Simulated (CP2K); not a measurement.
# Inner-shell spectrum of phosphinine, part 2 of 2

Aim: the absorption lines of gas-phase phosphinine (C K edge), atom by atom, and how they depend on functional, basis and the core-level correction.

CP2K 2026.2; core excitations of phosphinine by linear-response TDDFT with core-valence separation.

So far. Step 2 (Relaxing the start structure): The optimisation converged. Bond lengths (Å): C1–C2 1.399, C1–C6 1.399, C2–C3 1.395, C3–P4 1.739, P4–C5 1.739, C5–C6 1.395, C–H 1.090 to 1.093.

## 4. GW2X correction, C K edge

Level of this step: core excitations by linear-response TDDFT with core-valence separation, all-electron GAPW, PBEh(45%), GW2X correction of the core level (CP2K).

Changed: GW2X switched on. The orbitals of the earlier run with this functional and basis are copied in, so most of the SCF is skipped.

run.inp reads:

```
&GLOBAL
  PROJECT mol
  RUN_TYPE ENERGY
  PRINT_LEVEL LOW
  PREFERRED_DIAG_LIBRARY SCALAPACK
&END GLOBAL
&FORCE_EVAL
  &DFT
    BASIS_SET_FILE_NAME EMSL_BASIS_SETS
    POTENTIAL_FILE_NAME POTENTIAL
    AUTO_BASIS RI_XAS MEDIUM
    CHARGE 0
    &MGRID
      CUTOFF 300
      REL_CUTOFF 50
      NGRIDS 5
    &END MGRID
    &QS
      METHOD GAPW
    &END QS
    &POISSON
      PERIODIC NONE
      PSOLVER WAVELET
    &END POISSON
    &SCF
      SCF_GUESS RESTART
      EPS_SCF 1.0E-07
      MAX_SCF 60
    &END SCF
    &XC
      &XC_FUNCTIONAL
        &HYB_GGA_XC_PBEH
          _BETA 0.45
        &END HYB_GGA_XC_PBEH
      &END XC_FUNCTIONAL
      &HF
        FRACTION 0.45
        &MEMORY
          MAX_MEMORY 3600
        &END MEMORY
      &END HF
    &END XC
    &XAS_TDP
      &DONOR_STATES
        DEFINE_EXCITED BY_INDEX
        ATOM_LIST 1 2 3
        STATE_TYPES 1s 1s 1s
        N_SEARCH 10
        LOCALIZE
      &END DONOR_STATES
      TAMM_DANCOFF T
      N_EXCITED 30
      GRID C 150 200
      &KERNEL
        RI_REGION 3
        &XC_FUNCTIONAL
          &HYB_GGA_XC_PBEH
            _BETA 0.45
          &END HYB_GGA_XC_PBEH
        &END XC_FUNCTIONAL
        &EXACT_EXCHANGE
          FRACTION 0.45
        &END EXACT_EXCHANGE
      &END KERNEL
      &GW2X
      &END GW2X
    &END XAS_TDP
    &LOCALIZE
    &END LOCALIZE
  &END DFT
  &SUBSYS
    &CELL
      ABC 13 13 13
      PERIODIC NONE
    &END CELL
    &TOPOLOGY
      &CENTER_COORDINATES
      &END CENTER_COORDINATES
    &END TOPOLOGY
    &COORD
      C    -0.251524    1.126048    0.056288
      C    -1.302419    0.205567   -0.017139
      C    -1.104669   -1.173724   -0.088472
      P     0.440437   -1.972228   -0.099084
      C     1.500058   -0.596594   -0.000346
      C     1.091787    0.736009    0.063597
      H    -0.488246    2.188768    0.110262
      H    -2.324878    0.590841   -0.017404
      H    -1.987276   -1.816118   -0.143079
      H     2.572914   -0.805366    0.011533
      H     1.853816    1.516798    0.123845
    &END COORD
    &KIND C
      BASIS_SET aug-cc-pVDZ
      POTENTIAL ALL
    &END KIND
    &KIND P
      BASIS_SET aug-cc-pVDZ
      POTENTIAL ALL
    &END KIND
    &KIND H
      BASIS_SET aug-cc-pVDZ
      POTENTIAL ALL
    &END KIND
  &END SUBSYS
&END FORCE_EVAL
```

Command:

```console
OMP_NUM_THREADS=2 cp2k.psmp -i run.inp -o run.out
```

Numbers of over 12 decimals in the logs are rounded to 6 here.

What it wrote:

```text
 [... SCF ...]
 Total energy:                                              -534.579881
 [...]
  # Start of calculations for donor state of type 1s for atom   2 of kind C
    The following localized MO(s) have been associated with the donor state(s)
    based on the overlap with the components of a minimal STO basis:
                                             Spin   MO index     overlap(sum)
                                                1          2          0.97913
    The next best overlap for spin 1 is 0.00000 for MO with index    1
    Mulliken population analysis retricted to the associated MO(s) yields:
                                                  Spin  MO index     charge
                                                     1         2      0.978
    - GW2X correction for donor MO with spin  1 and MO index    2:
                             iteration                convergence (eV)
                                     1                       11.069829
                                     2                        2.340568
                                     3                        0.038413
                                     4                        0.000009
      Final GW2X shift for this donor MO (eV):   5.655746
    Calculations done:
    First singlet XAS excitation energy (eV):                286.958323
    Ionization potentials for XPS (GW2X):                    292.214302
  # Start of calculations for donor state of type 1s for atom   3 of kind C
    The following localized MO(s) have been associated with the donor state(s)
    based on the overlap with the components of a minimal STO basis:
                                             Spin   MO index     overlap(sum)
                                                1          5          0.98201
    The next best overlap for spin 1 is 0.00000 for MO with index    1
    Mulliken population analysis retricted to the associated MO(s) yields:
                                                  Spin  MO index     charge
                                                     1         5      0.981
    - GW2X correction for donor MO with spin  1 and MO index    5:
                             iteration                convergence (eV)
[...]
Final GW2X shift for this donor MO (eV):   5.118652
    Calculations done:
    First singlet XAS excitation energy (eV):                285.992342
    Ionization potentials for XPS (GW2X):                    291.571685
  # Computing the RI 3-center Exchange integrals for batch    2(/   2) of 1 atoms of kind: C
  # Start of calculations for donor state of type 1s for atom   1 of kind C
    The following localized MO(s) have been associated with the donor state(s)
    based on the overlap with the components of a minimal STO basis:
                                             Spin   MO index     overlap(sum)
                                                1          6          0.97972
    The next best overlap for spin 1 is 0.00000 for MO with index    1
    Mulliken population analysis retricted to the associated MO(s) yields:
                                                  Spin  MO index     charge
                                                     1         6      0.978
    - GW2X correction for donor MO with spin  1 and MO index    6:
                             iteration                convergence (eV)
[...]
3                        0.047080
                                     4                        0.000014
      Final GW2X shift for this donor MO (eV):   5.581351
    Calculations done:
    First singlet XAS excitation energy (eV):                286.594352
    Ionization potentials for XPS (GW2X):                    292.034347
  !===========================================================================!
  !     End of TDDFPT driven X-rays absorption spectroscopy calculations      !
  !===========================================================================!
 ENERGY| Total FORCE_EVAL ( QS ) energy [hartree]           -532.979155
```

It took 59 s on 2 threads of Arm Neoverse N1, shared host; peak memory 2.1 GiB.

The closing ENERGY line (-532.979 Ha) differs from the SCF total energy (-534.580 Ha); it is printed after the GW2X step and isn't used here.

Against PBEh(45%) in aug-cc-pVDZ, the leading lines move by +5.58 eV (C1, to 286.59), +5.66 eV (C2, to 286.96) and +5.12 eV (C3, to 285.99).

```
atom  GW2X shift (eV)  core ionisation energy (eV)  leading line (eV)  term value (eV)
  C1             5.58                       292.03             286.59             5.44
  C2             5.66                       292.21             286.96             5.25
  C3             5.12                       291.57             285.99             5.58
```

## 5. Another basis, C K edge

Changed: basis from aug-cc-pVDZ to aug-pc-1.

run.inp reads:

```
&GLOBAL
  PROJECT mol
  RUN_TYPE ENERGY
  PRINT_LEVEL LOW
  PREFERRED_DIAG_LIBRARY SCALAPACK
&END GLOBAL
&FORCE_EVAL
  &DFT
    BASIS_SET_FILE_NAME EMSL_BASIS_SETS
    POTENTIAL_FILE_NAME POTENTIAL
    AUTO_BASIS RI_XAS MEDIUM
    CHARGE 0
    &MGRID
      CUTOFF 300
      REL_CUTOFF 50
      NGRIDS 5
    &END MGRID
    &QS
      METHOD GAPW
    &END QS
    &POISSON
      PERIODIC NONE
      PSOLVER WAVELET
    &END POISSON
    &SCF
      SCF_GUESS ATOMIC
      EPS_SCF 1.0E-07
      MAX_SCF 60
    &END SCF
    &XC
      &XC_FUNCTIONAL
        &HYB_GGA_XC_PBEH
          _BETA 0.45
        &END HYB_GGA_XC_PBEH
      &END XC_FUNCTIONAL
      &HF
        FRACTION 0.45
        &MEMORY
          MAX_MEMORY 3600
        &END MEMORY
      &END HF
    &END XC
    &XAS_TDP
      &DONOR_STATES
        DEFINE_EXCITED BY_INDEX
        ATOM_LIST 1 2 3
        STATE_TYPES 1s 1s 1s
        N_SEARCH 10
        LOCALIZE
      &END DONOR_STATES
      TAMM_DANCOFF T
      N_EXCITED 30
      GRID C 150 200
      &KERNEL
        RI_REGION 3
        &XC_FUNCTIONAL
          &HYB_GGA_XC_PBEH
            _BETA 0.45
          &END HYB_GGA_XC_PBEH
        &END XC_FUNCTIONAL
        &EXACT_EXCHANGE
          FRACTION 0.45
        &END EXACT_EXCHANGE
      &END KERNEL
    &END XAS_TDP
    &LOCALIZE
    &END LOCALIZE
  &END DFT
  &SUBSYS
    &CELL
      ABC 13 13 13
      PERIODIC NONE
    &END CELL
    &TOPOLOGY
      &CENTER_COORDINATES
      &END CENTER_COORDINATES
    &END TOPOLOGY
    &COORD
      C    -0.251524    1.126048    0.056288
      C    -1.302419    0.205567   -0.017139
      C    -1.104669   -1.173724   -0.088472
      P     0.440437   -1.972228   -0.099084
      C     1.500058   -0.596594   -0.000346
      C     1.091787    0.736009    0.063597
      H    -0.488246    2.188768    0.110262
      H    -2.324878    0.590841   -0.017404
      H    -1.987276   -1.816118   -0.143079
      H     2.572914   -0.805366    0.011533
      H     1.853816    1.516798    0.123845
    &END COORD
    &KIND C
      BASIS_SET aug-pc-1
      POTENTIAL ALL
    &END KIND
    &KIND P
      BASIS_SET aug-pc-1
      POTENTIAL ALL
    &END KIND
    &KIND H
      BASIS_SET aug-pc-1
      POTENTIAL ALL
    &END KIND
  &END SUBSYS
&END FORCE_EVAL
```

What it wrote:

```text
 [... SCF ...]
 Total energy:                                              -534.520735
 [...]
  # Start of calculations for donor state of type 1s for atom   2 of kind C
    The following localized MO(s) have been associated with the donor state(s)
    based on the overlap with the components of a minimal STO basis:
                                             Spin   MO index     overlap(sum)
                                                1          2          0.98684
[...]
Mulliken population analysis retricted to the associated MO(s) yields:
                                                  Spin  MO index     charge
                                                     1         4      0.987
    Calculations done:
    First singlet XAS excitation energy (eV):                280.756324
  !===========================================================================!
  !     End of TDDFPT driven X-rays absorption spectroscopy calculations      !
  !===========================================================================!
 ENERGY| Total FORCE_EVAL ( QS ) energy [hartree]           -534.520735
```

Elapsed: 2.2 min, on 2 threads; peak memory 2 GiB.

Against PBEh(45%) in aug-cc-pVDZ, the leading lines move by -0.25 eV (C1, to 280.76), -0.26 eV (C2, to 281.04) and -0.27 eV (C3, to 280.60); the strength of C1's goes from 0.0485 to 0.0506.

```
                              atom  energy (eV)  states  strength, one atom
          C1 (bonded to 2 C and H)       280.76       1              0.0506
                                         284.08       1              0.0113
                                         285.28       1              0.0035
                                         285.61       1              0.0075
 C2 (bonded to 2 C and H), 2 alike       281.04       1              0.0549
                                         284.20       1              0.0114
                                         285.32       1              0.0018
                                         285.43       1              0.0015
C3 (bonded to C, P and H), 2 alike       280.60       1              0.0535
                                         284.22       1              0.0097
                                         284.91       1              0.0079
                                         285.23       1              0.0086
```

## 6. The C K edge level by level

```
           level  exact exchange (%)  C1 (eV)  C2 (eV)  C3 (eV)
       PBEh(45%)                  45   281.01   281.30   280.87
PBEh(45%) + GW2X                  45   286.59   286.96   285.99
```

Leading lines.

## 7. What came out

| Property | Result |
| --- | --- |
| C 1s ionisation energy, PBEh(45%) + GW2X | C1 292.03, C2 292.21 and C3 291.57 eV |
| C K edge, leading lines, PBEh(45%) + GW2X | C1 286.59 eV, C2 286.96 eV and C3 285.99 eV |

In words: At PBEh(45%) + GW2X the leading lines run from C3 (bonded to C, P and H) to C2 (bonded to 2 C and H) over 0.97 eV. Not shown: BHandHLYP + GW2X at the C K edge and BHandHLYP at the C K edge, which gave a spurious low root or one that runs against the share of exact exchange. Lines are vertical, at one geometry, with no vibrational structure. GW2X ionisation energies and lines can be off by 1 to 2 eV either way, and a good line position may hide errors that cancel. These values hold no scalar relativity, about 0.1 eV for C 1s. Rydberg lines, and the discretised continuum above threshold, depend on the basis and the box.

[Banner, clock and machine lines of the logs are left out without a mark of their own.]

[Logs are printed without paths, hosts, clocks, repeated set-up lines and the standing remarks that a program may print on its own settings, such as how far it seeks lower states.]

[Hosts, paths, dates, database ids (printed as entryN), source tags and the programs' standing remarks are cut or masked in the printed files.]
